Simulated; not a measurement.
Computed results, one entry a study.

```json
{"subject": "AlPt3N (built on the sites of a database entry of InNi3N): phonons and vibrational spectra", "lattice_ang": [[4.2086, -0.0, 0.0], [-0.0, 4.2086, 0.0], [0.0, 0.0, 4.2086]], "atoms": [["Al", 1.0, 0.0, 0.0], ["Pt", 0.5, 0.5, 1.0], ["Pt", 0.5, 0.0, 0.5], ["Pt", 0.0, 0.5, 0.5], ["N", 0.5, 0.5, 0.5]], "method": "DFT RPBE, scalar-relativistic, plane waves, PAW", "program": "unnamed code", "settings_of_one_run": "cutoff 420 eV, 8×8×8 k-mesh, 4×4×4 q-mesh, Methfessel-Paxton occupations, smearing width 0.2 eV", "cost": "5 runs, 9 min in all on 8 threads of Arm Neoverse V2, shared host (the runs of this entry)", "notes": "The structure was built from a prototype and need not be the compound’s stable phase. The program’s warnings: vibrations at or below zero. With no gap, or one that is small against the smearing, the frequencies hang on the k mesh and the smearing, most of all near Kohn anomalies. Spin-orbit coupling is left out, which can matter for the heavy elements here. The starting cell was built on a prototype and not taken from a measurement, so the phase need not exist. These are harmonic frequencies at zero temperature: anharmonic shifts, linewidths and thermal expansion are left out.", "results": {"space_group_after_relaxation_within_0p01_a": "Pm-3m", "volume_per_atom": "14.9 Å³", "electronic_character": "no gap on this mesh", "highest_optical_mode_at_the_zone_centre_no_lo_to_term": "271 cm⁻¹", "lowest_optical_zone_centre_mode": "-140 cm⁻¹", "lowest_mode_on_the_q_mesh_acoustic_modes_at_gamma_apart": "-140 cm⁻¹", "highest_frequency_on_the_path_or_at_a_solved_wavevector": "513 cm⁻¹", "imaginary_modes_on_the_4x4x4_q_mesh": "yes"}}
```

[Logs are printed without paths, hosts, clocks, repeated set-up lines and the standing remarks that a program may print on its own settings, such as how far it seeks lower states.]

[Hosts, paths, dates, database ids (printed as entryN), source tags and the programs' standing remarks are cut or masked in the printed files.]
